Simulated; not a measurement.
Computed results, one entry a study.

The Ti2CO2 MXene bilayer (AA) between two gates. The cell holds 10 atoms: 4 O, 4 Ti and 2 C. Cell: a = 3.012 Å, b = 3.012 Å, c = 53.471 Å, α = 90.0°, β = 90.0°, γ = 120.0°. Regions: layer 1: Ti2CO2 MXene, 5 atoms (2 O, 2 Ti and 1 C); layer 2: Ti2CO2 MXene, 5 atoms (2 O, 2 Ti and 1 C). Vacuum lies along c. The calculation used plane-wave DFT, PBE-D3(BJ), built-in PAW (and 1 further level or step), with cutoff 420 eV, 42×42×1 k-mesh, Fermi-Dirac occupations, smearing width 0.05 eV, 2 layers, stack Ti2CO2 MXene bilayer (AA), gates two, alike, added electrons 0, distance from the layer to a gate 4.5 Å in one of its runs. The gap with uncharged gates is 0.192 eV, the gate voltage at 6×10¹³ holes per cm² is -2.42 V and the gate voltage at 6×10¹³ electrons per cm² is +2.29 V. The total capacitance near 4×10¹³ holes per cm² are 4.05 µF/cm². It took 11 runs, 18 min in all on 8 threads of Arm Neoverse V2, shared host (the runs of this entry). Putting 6×10¹³ holes per cm² on the layer takes -2.42 V on the gates; how far the Fermi level moves against the bands is taken for single layers without spin and with an even electron count alone. Plates 4.5 Å apart on both sides would give 3.94 µF/cm² in vacuum; the computed total runs from 3.7 to 4.30 µF/cm². A value over that of the plates means that the screening charge has its centre outside the outer atoms; a low density of states works the other way. The program's warnings: xc potential rough in thin density. The MXene's terminations sit over the metal atoms of its far layer; the site over carbon or nitrogen, which some compounds prefer, was not run.

[Hosts, paths, dates, database ids (printed as entryN), source tags and the programs' standing remarks are cut or masked in the printed files.]

[Maps of the electrostatic potential energy from the program leave out the sawtooth potential of an applied field or a dipole correction, so their vacuum need not be flat; planar profiles and work functions include it.]
